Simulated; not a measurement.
# Electron–phonon scattering in CoPtO2 (R-3m), part 3 of 4

Wanted: the electron–phonon coupling λ, α²F(ω) and the phonon-limited resistivity of CoPtO2 (R-3m), on meshes from cheap to dear.

DFT PBE, scalar-relativistic, plane waves, PAW.

So far. Step 3 (Tight relaxation): The largest force is now 2.9e-6 eV/Å and the largest stress component 0.0024 GPa, small enough for phonons. Step 4 (Lattice stability: q 2×2×2, k 6×6×6): Among the solved wavevectors the lowest mode, translations apart, is 86.6 cm⁻¹, so these are real on this k mesh. The relaxed cell has a = 2.853, c = 17.917 Å (conventional setting).

**5. Coupling and resistivity: q 2×2×2, k 6×6×6, scattering 12×12×12**

The cheapest meshes give a first estimate and the cost of a run.

The input, input.yaml:

```yaml
crystal:
  lattice:
    - [1.4266605111, 0.8236828302, 5.9721940425]
    - [-1.4266605111, 0.8236828302, 5.9721940425]
    - [0.0, -1.6473656603, 5.9721940425]
  atoms:
    - { symbol: Co, position: [0.5, 0.5, 0.5] }
    - { symbol: Pt, position: [0.0, 0.0, 0.0] }
    - { symbol: O, position: [0.8876309617, 0.8876309617, 0.8876309617] }
    - { symbol: O, position: [0.1123690383, 0.1123690383, 0.1123690383] }
kpoints:
  mp_grid: { grid: [6, 6, 6] }
hamiltonian:
  xc: pbe
scf:
  occupations: { method: methfessel_paxton, width: 0.2 }
output:
  eigenvalues: true
phonons:
  method: dfpt
  qmesh: [2, 2, 2]
  temperatures: { t_max: 1000, t_step: 50 }
  qpath:
    path:
      - [[0.0, 0.0, 0.0], [0.5, 0.5, 0.5], [0.82065212, 0.17934788, 0.5]]
      - [[0.5, -0.17934788, 0.17934788], [0.5, 0.0, 0.0], [0.0, 0.0, 0.0], [0.33967394, -0.33967394, 0.0]]
      - [[0.66032606, 0.0, 0.33967394], [0.5, 0.0, 0.5], [0.0, 0.0, 0.0]]
    npoints: 10
  electrical_resistivity:
    mesh: [12, 12, 12]
    temperatures: [20.0, 50.0, 80.0, 100.0, 150.0, 200.0, 273.0, 300.0, 400.0, 500.0, 600.0, 800.0]
  superconductivity: { mesh: [12, 12, 12], eliashberg_equations: false }
  electron_occupations: "off"
```

The run is started by

```
$ dft run input.yaml --threads 4 --pin off --max-ram 16384MiB --backend cpu --events-out ev --progress --plain --runs-dir out
```

Numbers of over 12 decimals in the logs are rounded to 6 here.

The program printed:

```text
[...]
Crystal: 4 atoms, lattice volume = 42.108 Å³
Basis set: ecut = 420 eV, 835 PW (Γ), exchange–correlation on 90×90×90 points (8 copies of the dense FFT grid, shifted against one another)
Bands: 29, of which v1, the nominal top of the filled ones, is band 24 counted from 1 (23 counted from 0)
Symmetry: 12 space group operations
k-points: 32 of 216
[...]
SCF iter   1: F=—  HF=-18782.531358 eV  |F-HF|=—  |Δ(HF+E_count)|=         —  Δρ=6.02e-3  dr2=6.13e-3  ethr=1.77e-3  ⟨swp⟩=5.4  Hψ=3565  notcnv=0
[...]
SCF iter   9: F=-18782.530789 eV  HF=-18782.530789 eV  |F-HF|=3.64e-12  |Δ(HF+E_count)|=  1.46e-11  S|Δr|=    0.00e0  Δρ=4.65e-8  dr2=4.34e-13  ethr=1.00e-12  ⟨swp⟩=6.5  Hψ=3981  notcnv=0
SCF 1 converged in 9 iterations: F = -18782.530789 eV  dr2 = 4.34e-13
[...]
SCF iter   1: F=—  HF=-18782.531358 eV  |F-HF|=—  |Δ(HF+E_count)|=         —  Δρ=6.02e-3  dr2=6.13e-3  ethr=1.77e-3  ⟨swp⟩=5.4  Hψ=3565  notcnv=0
[...]
SCF iter   9: F=-18782.530789 eV  HF=-18782.530789 eV  |F-HF|=3.64e-12  |Δ(HF+E_count)|=  1.46e-11  S|Δr|=    0.00e0  Δρ=4.57e-8  dr2=4.29e-13  ethr=1.00e-12  ⟨swp⟩=2.1  Hψ=1816  notcnv=0
SCF 2 converged in 9 iterations: F = -18782.530789 eV  dr2 = 4.29e-13
[...]
SCF converged after 9 iterations
[...]
Free energy (F): -18782.530789 eV
[...]
Internal energy: -18782.530351 eV  (E = F + TS)
E sigma→0 (E₀):  -18782.530680 eV
Entropy (-TS):   -0.000438 eV (-0.109 meV/atom)
Fermi energy:    16.035302 eV
[...]
--- Band table (eV; the first three rows and the last of 32) ---
  k-point 0: bands = [... 20 lower, 14.0906, 14.4147, 14.4147, 14.5068, 17.7858, 17.7858, 18.6215, 21.4718, ... 1 higher]
  k-point 1: bands = [... 20 lower, 14.1363, 14.3979, 14.6895, 14.8482, 17.2885, 17.5643, 18.9871, 22.8723, ... 1 higher]
  k-point 2: bands = [... 20 lower, 14.6481, 14.9666, 15.0701, 15.1175, 16.8877, 17.2860, 19.2015, 25.0836, ... 1 higher]
  k-point 31: bands = [... 20 lower, 14.1661, 15.1155, 15.2415, 15.2415, 17.3729, 17.3729, 19.8668, 20.4153, ... 1 higher]
[...]
ASR residual: 3.633e-5 → 0.000e0 eV/Å²; symmetrization residual: 6.096e-7 eV/Å²
  ASR residual per site (eV/Å²): 1.03e-5 3.63e-5 3.49e-5 3.49e-5
[...]
--- Phonons (arbitrary-q DFPT): 4 irreducible q on the 2×2×2 mesh ---
[...]
interpolated dispersion: 73 rows × 12 modes
[...]
--- Electrical resistivity: potentials and phonons of a 2×2×2 supercell ---
  scattering by harmonic phonons alone, with no dipole-dipole term; scattering by other electrons, impurities, surfaces and spin disorder is left out, and so is spin–orbit coupling
  the resistivity is that of a variational response, whose dependence on the energy is improved iteratively
  at the Fermi level of each mesh (of a tensor a third of its trace):
           mesh   spin    states/(eV spin)  plasma energy (eV)         λ      λ_tr    ħω_log (meV)
       12×12×12                     0.3032              4.3629    0.0701    0.0736          17.493
          6×6×6                    10.8041              1.9728    0.1473    2.9168          26.083
          3×3×3                     0.7545              3.7488    0.1903    0.2459          22.968
  resistivity on the deck's mesh, µΩ·cm:
     T (K)       trace/3  mesh converged            xx            yy            zz    lowest order   relaxation time
     20.00     8.3710e-2              no     4.4989e-3     4.4989e-3     2.4213e-1       2.5918e-1         8.6146e-2
     50.00      4.0817e0              no     2.8181e-1     2.8181e-1      1.1682e1        7.2365e0          4.1203e0
     80.00      1.1021e1              no     7.2917e-1     7.2917e-1      3.1605e1        1.7930e1          1.1114e1
    100.00      1.5814e1              no      1.0184e0      1.0184e0      4.5407e1        2.4787e1          1.5938e1
    150.00      2.7680e1              no      1.7090e0      1.7090e0      7.9622e1        4.0147e1          2.7837e1
    200.00      3.9190e1              no      2.3951e0      2.3951e0      1.1278e2        5.3343e1          3.9313e1
    273.00      5.4141e1              no      3.3708e0      3.3708e0      1.5568e2        6.9647e1          5.4120e1
    300.00      5.8987e1              no      3.7259e0      3.7259e0      1.6951e2        7.5017e1          5.8894e1
    400.00      7.4169e1              no      5.0472e0      5.0472e0      2.1241e2        9.3056e1          7.3755e1
    500.00      8.6583e1              no      6.4628e0      6.4628e0      2.4682e2        1.0986e2          8.5798e1
    600.00      9.6802e1              no      7.8433e0      7.8433e0      2.7472e2        1.2742e2          9.5640e1
    800.00      1.1552e2              no      1.0828e1      1.0828e1      3.2489e2        1.6191e2          1.1364e2
  mean free path at 20 K (of a tensor a third of its trace): 64381 nm by what each carries, 27853 by the Fermi surface alone
  Hall coefficient in a weak field at 20 K (a third of the trace): 2.076e-8 m³/C (how far it moves between the two finest meshes is not known); by each state's relaxation time: 2.323e-8 m³/C; by a constant relaxation time: (none: it, or that of a finer mesh, parts from a neighbouring mesh's by over half of the finer one's)
[...]
the resistivity times a path that all electrons share, by the Fermi surface of the deck's mesh alone (a third of the trace): 2.160e-14 Ω·m²
  not converged in the mesh (λ; λ_tr; the resistivity at 20 K by 92.75 %; the resistivity at 50 K by 92.59 %; the resistivity at 80 K by 165.14 %; the resistivity at 100 K by 236.80 %; the resistivity at 150 K by 290.60 %; the resistivity at 200 K by 303.46 %; the resistivity at 273 K by 308.45 %; the resistivity at 300 K by 306.48 %; the resistivity at 400 K by 301.28 %; the resistivity at 500 K by 309.28 %; the res [...]
  vibrations of 8 cells: unjudged by the run; compare a larger repeat
  the changes of the potential over all sites missed a rigid shift's by 0.00 % (the site terms' by 0.00 %)
  between the force constants' wavevectors the phonons are obtained by Fourier interpolation alone: phonons.electron_occupations is off
--- Superconductivity: potentials and phonons of a 2×2×2 supercell ---
  pairing by harmonic phonons, in the closed forms alone; spin fluctuations are left out, and so is spin–orbit coupling
           mesh         λ    ħω_log (meV)  μ* declared at (meV)
       12×12×12    0.0701          17.493               24.549
          6×6×6    0.1473          26.083               43.459
          3×3×3    0.1903          22.968               35.409
  λ by the species' shares of the modes' patterns: Co 0.0041, Pt 0.0609, O 0.0051
  transition temperature on the deck's mesh (K), isotropic and anisotropic, restricted to the Fermi surface (FSR) and over the full bandwidth (FBW), and the last with the density of states resolved in a narrower window:
        μ*   McMillan   Allen–Dynes      iso. FSR      iso. FBW    aniso. FSR    aniso. FBW  narrow window
      0.08          -             -             -             -             -             -              -
      0.10          -             -             -             -             -             -              -
      0.12          -             -             -             -             -             -              -
      0.13          -             -             -             -             -             -              -
      0.14          -             -             -             -             -             -              -
      0.16          -             -             -             -             -             -              -
      0.20          -             -             -             -             -             -              -
  not judged without the Eliashberg equations: between neighbouring meshes, the two finest first, λ moves by 110.05 % and 29.24 %
  vibrations of 8 cells: unjudged by the run; compare a larger repeat
[...]
```

Wall time 3.9 min (4 threads of Arm Neoverse V2, shared host); peak memory 1.1 GiB; 15 min of CPU time.

Numbers from this step:

```
resistivity at 300 K                 : 58.99 μΩ cm, mean of the axes
coupling constant λ                  : 0.0701
density of states at the Fermi level : 0.3032 states/eV a spin and cell
log mean phonon energy ħω_log        : 17.49 meV
transport coupling constant λ_tr     : 0.08425, 0.08425, 0.0522 (xx, yy, zz)
Drude plasma energy                  : 5.331, 5.331, 0.5095 eV (xx, yy, zz)
resistivity times mean free path     : 13.02, 13.02, 621.8 × 10⁻¹⁶ Ω m² (xx, yy, zz)
second-moment phonon energy ħω₂      : 24.55 meV
```

The Eliashberg function α²F has structure finer than the step of the table below, so its rows give means over 2.5 meV, whole bins alone (the curve runs from 0.327 to 83.4 meV). Peaks (meV: height): α²F 15.38: 0.0968, 18.65: 0.0735; α²F tr 15.38: 0.122, 18.65: 0.0481.

The Eliashberg function α²F by phonon energy; means over each step:

```
phonon energy (meV)      α²F   α²F tr
                2.5   4.8e-5   1.9e-5
                5.0   2.6e-4   2.2e-4
                7.5  0.00113  0.00109
               10.0  0.00528  0.00617
               12.5   0.0227   0.0269
               15.0   0.0755   0.0895
               17.5   0.0557   0.0476
               20.0   0.0363   0.0279
               22.5   7.5e-4   7.7e-4
               25.0   5.1e-4   6.6e-4
               27.5   6.2e-4   8.3e-4
               30.0   8.2e-4  0.00110
               32.5  0.00396  0.00455
               35.0  0.00641  0.00724
               37.5  0.00560  0.00732
               40.0  0.00137  0.00163
               42.5   8.8e-4   8.9e-4
               45.0   8.9e-4   9.0e-4
               47.5  0.00182  0.00207
               50.0  0.00180  0.00226
               52.5   4.1e-5   6.5e-5
               55.0        0        0
               57.5   7.5e-6   7.5e-6
               60.0  0.00123  0.00108
               62.5  0.00308  0.00391
               65.0  0.00414  0.00505
               67.5  0.00212  0.00239
               70.0  0.00374  0.00538
               72.5  0.00357  0.00422
               75.0  0.00460  0.00550
               77.5  0.00849   0.0104
               80.0  0.00616  0.00648
```

Resistivity, by row:

```
T (K)  ρ_xx (μΩ cm)      ρ_yy    ρ_zz  ρ by Ziman's lowest order, mean  ρ by relaxation times, mean  within 2 % of the coarser mesh
   20      0.004499  0.004499  0.2421                           0.2592                      0.08615                              no
   50        0.2818    0.2818   11.68                            7.236                         4.12                              no
   80        0.7292    0.7292   31.61                            17.93                        11.11                              no
  100         1.018     1.018   45.41                            24.79                        15.94                              no
  150         1.709     1.709   79.62                            40.15                        27.84                              no
  200         2.395     2.395   112.8                            53.34                        39.31                              no
  273         3.371     3.371   155.7                            69.65                        54.12                              no
  300         3.726     3.726   169.5                            75.02                        58.89                              no
  400         5.047     5.047   212.4                            93.06                        73.75                              no
  500         6.463     6.463   246.8                            109.9                         85.8                              no
  600         7.843     7.843   274.7                            127.4                        95.64                              no
  800         10.83     10.83   324.9                            161.9                        113.6                              no
```

By its own test the run is not converged in the mesh. λ = 0.0701 and 59.0 μΩ cm at 300 K. The run's own test puts 306 % between its two finest meshes on the component of the resistivity at 300 K that moves most, so it is not converged. By the run's own test λ moves by 110 % between its two finest scattering meshes.

**6. Coupling and resistivity: q 3×3×3, k 9×9×9, scattering 18×18×18**

The next rung changes the q mesh, which sets the reach of the force constants and couplings; the k mesh of the density and its response; the scattering mesh, which samples the Fermi surface; the phonon self-energy between the q points, now taken in.

input.yaml, the sections that differ from step 5:

```yaml
kpoints:
  mp_grid: { grid: [9, 9, 9] }
phonons:
  method: dfpt
  qmesh: [3, 3, 3]
  temperatures: { t_max: 1000, t_step: 50 }
  qpath:
    path:
      - [[0.0, 0.0, 0.0], [0.5, 0.5, 0.5], [0.82065212, 0.17934788, 0.5]]
      - [[0.5, -0.17934788, 0.17934788], [0.5, 0.0, 0.0], [0.0, 0.0, 0.0], [0.33967394, -0.33967394, 0.0]]
      - [[0.66032606, 0.0, 0.33967394], [0.5, 0.0, 0.5], [0.0, 0.0, 0.0]]
    npoints: 10
  electrical_resistivity:
    mesh: [18, 18, 18]
    temperatures: [20.0, 50.0, 80.0, 100.0, 150.0, 200.0, 273.0, 300.0, 400.0, 500.0, 600.0, 800.0]
  superconductivity: { mesh: [18, 18, 18] }
# crystal, hamiltonian, scf, output: as in step 5
```

The program printed:

```text
[...]
Crystal: 4 atoms, lattice volume = 42.108 Å³
Basis set: ecut = 420 eV, 835 PW (Γ), exchange–correlation on 90×90×90 points (8 copies of the dense FFT grid, shifted against one another)
Bands: 29, of which v1, the nominal top of the filled ones, is band 24 counted from 1 (23 counted from 0)
Symmetry: 12 space group operations
k-points: 85 of 729
[...]
SCF iter   1: F=—  HF=-18782.453046 eV  |F-HF|=—  |Δ(HF+E_count)|=         —  Δρ=1.02e-2  dr2=5.92e-2  ethr=1.77e-3  ⟨swp⟩=5.3  Hψ=9423  notcnv=0
[...]
SCF iter  12: F=-18782.447829 eV  HF=-18782.447829 eV  |F-HF|=0.00e0  |Δ(HF+E_count)|=  1.09e-11  S|Δr|=    0.00e0  Δρ=6.68e-8  dr2=1.84e-12  ethr=1.00e-12  ⟨swp⟩=5.8  Hψ=10400  notcnv=0
SCF 1 converged in 12 iterations: F = -18782.447829 eV  dr2 = 1.84e-12
[...]
SCF iter   1: F=—  HF=-18782.453046 eV  |F-HF|=—  |Δ(HF+E_count)|=         —  Δρ=1.02e-2  dr2=5.92e-2  ethr=1.77e-3  ⟨swp⟩=5.3  Hψ=9423  notcnv=0
[...]
SCF iter  12: F=-18782.447829 eV  HF=-18782.447829 eV  |F-HF|=3.64e-12  |Δ(HF+E_count)|=  1.09e-11  S|Δr|=    0.00e0  Δρ=6.64e-8  dr2=1.87e-12  ethr=1.00e-12  ⟨swp⟩=2.0  Hψ=4819  notcnv=0
SCF 2 converged in 12 iterations: F = -18782.447829 eV  dr2 = 1.87e-12
[...]
SCF converged after 12 iterations
[...]
Free energy (F): -18782.447829 eV
[...]
Internal energy: -18782.451111 eV  (E = F + TS)
E sigma→0 (E₀):  -18782.448650 eV
Entropy (-TS):   0.003282 eV (0.820 meV/atom)
Fermi energy:    16.204596 eV
[...]
--- Band table (eV; the first three rows and the last of 85) ---
  k-point 0: bands = [... 20 lower, 14.1485, 14.4406, 14.4406, 14.6045, 17.8730, 17.8730, 18.6406, 21.4653, ... 1 higher]
  k-point 1: bands = [... 20 lower, 14.1541, 14.4812, 14.6823, 14.7035, 17.6083, 17.7659, 18.8350, 22.1585, ... 1 higher]
  k-point 2: bands = [... 20 lower, 14.1461, 14.5095, 14.9055, 15.1019, 17.1633, 17.5367, 19.1418, 23.6685, ... 1 higher]
  k-point 84: bands = [... 20 lower, 14.3398, 14.9168, 15.2648, 15.3480, 17.1858, 17.4146, 19.9257, 21.1638, ... 1 higher]
[...]
ASR residual: 7.401e-5 → 0.000e0 eV/Å²; symmetrization residual: 6.240e-7 eV/Å²
  ASR residual per site (eV/Å²): 3.18e-5 7.40e-5 3.41e-5 3.41e-5
[...]
--- Phonons (arbitrary-q DFPT): 6 irreducible q on the 3×3×3 mesh ---
[...]
interpolated dispersion: 73 rows × 12 modes
[...]
--- Electrical resistivity: potentials and phonons of a 3×3×3 supercell ---
[...]
at the Fermi level of each mesh (of a tensor a third of its trace):
[...]
18×18×18                     0.1791              4.1184    0.0632    0.0603          16.078
          9×9×9                     0.3100              3.1929    0.0434    0.0523          19.279
  resistivity on the deck's mesh, µΩ·cm:
[...]
20.00     1.0739e-1              no     1.6491e-3     1.6491e-3     3.1887e-1       2.5517e-1         1.1245e-1
     50.00      4.3606e0              no     1.6549e-1     1.6549e-1      1.2751e1        7.1245e0          4.4022e0
     80.00      1.3411e1              no     5.5201e-1     5.5201e-1      3.9130e1        1.8629e1          1.3507e1
    100.00      2.0048e1              no     8.1946e-1     8.1946e-1      5.8506e1        2.6649e1          2.0178e1
    150.00      3.6913e1              no      1.4686e0      1.4686e0      1.0780e2        4.6801e1          3.7093e1
    200.00      5.3701e1              no      2.1118e0      2.1118e0      1.5688e2        6.6595e1          5.3891e1
    273.00      7.6996e1              no      3.0492e0      3.0492e0      2.2489e2        9.3429e1          7.7162e1
    300.00      8.5040e1              no      3.3945e0      3.3945e0      2.4833e2        1.0256e2          8.5191e1
    400.00      1.1171e2              no      4.6705e0      4.6705e0      3.2579e2        1.3339e2          1.1180e2
    500.00      1.3365e2              no      5.9621e0      5.9621e0      3.8904e2        1.6378e2          1.3367e2
    600.00      1.5128e2              no      7.2887e0      7.2887e0      4.3925e2        1.9938e2          1.5122e2
    800.00      1.7704e2              no      1.0012e1      1.0012e1      5.1110e2        2.9263e2          1.7653e2
[...]
vibrations of 27 cells: unjudged by the run; compare a larger repeat
[...]
at the force constants' own smearing the fine mesh and the k-points of their solves give squared frequencies that differ by 7.4 % of the larger at the most, at (0.3333, 0.3333, 0.3333)
--- Superconductivity: potentials and phonons of a 3×3×3 supercell ---
           mesh         λ    ħω_log (meV)  μ* declared at (meV)
       18×18×18    0.0632          16.078               20.738
          9×9×9    0.0434          19.279               32.903
  λ by the species' shares of the modes' patterns: Co 0.0029, Pt 0.0572, O 0.0031
  with the Fermi level up to 83.8 meV (the hardest mode) off, states and modes as they are: density of states 0.1781 to 0.9602 /eV of one spin and cell, λ 0.0528 to 0.1857
[...]
0.08          -             -    none_found    none_found    none_found    none_found     none_found
      0.10          -             -    none_found    none_found    none_found    none_found     none_found
      0.12          -             -    none_found    none_found    none_found    none_found     none_found
      0.13          -             -    none_found    none_found    none_found    none_found     none_found
      0.14          -             -    none_found    none_found    none_found    none_found     none_found
      0.16          -             -    none_found    none_found    none_found    none_found     none_found
      0.20          -             -    none_found    none_found    none_found    none_found     none_found
  none_found: no transition down to 0.1 K
  isotope coefficients −∂ln Tc/∂ln M under μ* = 0.13, the force constants as they are, of the isotropic transitions restricted to the Fermi surface and over the full bandwidth: Co - and -, Pt - and -, O - and -
  not converged in the mesh (λ): between neighbouring meshes, the two finest first, λ moves by 31.36 % and the anisotropic transition temperature over the full bandwidth at μ* = 0.13 by nothing (neither mesh has one); converged means that the two finest part by at most 2.00 % and 5.00 %
  vibrations of 27 cells: unjudged by the run; compare a larger repeat
[...]
```

Run time: 40 min. Hardware: 4 threads; peak memory 5.9 GiB; 2.6 h of CPU time.

Numbers from this step:

- zero point energy: 0.2937 eV/cell
- highest frequency, solved or plainly interpolated: 674.8 cm⁻¹
- Debye temperature (second moment): 826 K
- resistivity at 300 K: 85.04 μΩ cm, mean of the axes
- coupling constant λ: 0.06324
- density of states at the Fermi level: 0.1791 states/eV a spin and cell
- log mean phonon energy ħω_log: 16.08 meV
- transport coupling constant λ_tr: 0.07535, 0.07535, 0.03021 (xx, yy, zz)
- Drude plasma energy: 5.039, 5.039, 0.3318 eV (xx, yy, zz)
- resistivity times mean free path: 17.61, 17.61, 1517 × 10⁻¹⁶ Ω m² (xx, yy, zz)
- second-moment phonon energy ħω₂: 20.74 meV

[end of part 3 of 4]

[Logs are printed without paths, hosts, clocks, repeated set-up lines and the standing remarks that a program may print on its own settings, such as how far it seeks lower states.]

[Hosts, paths, dates, database ids (printed as entryN), source tags and the programs' standing remarks are cut or masked in the printed files.]
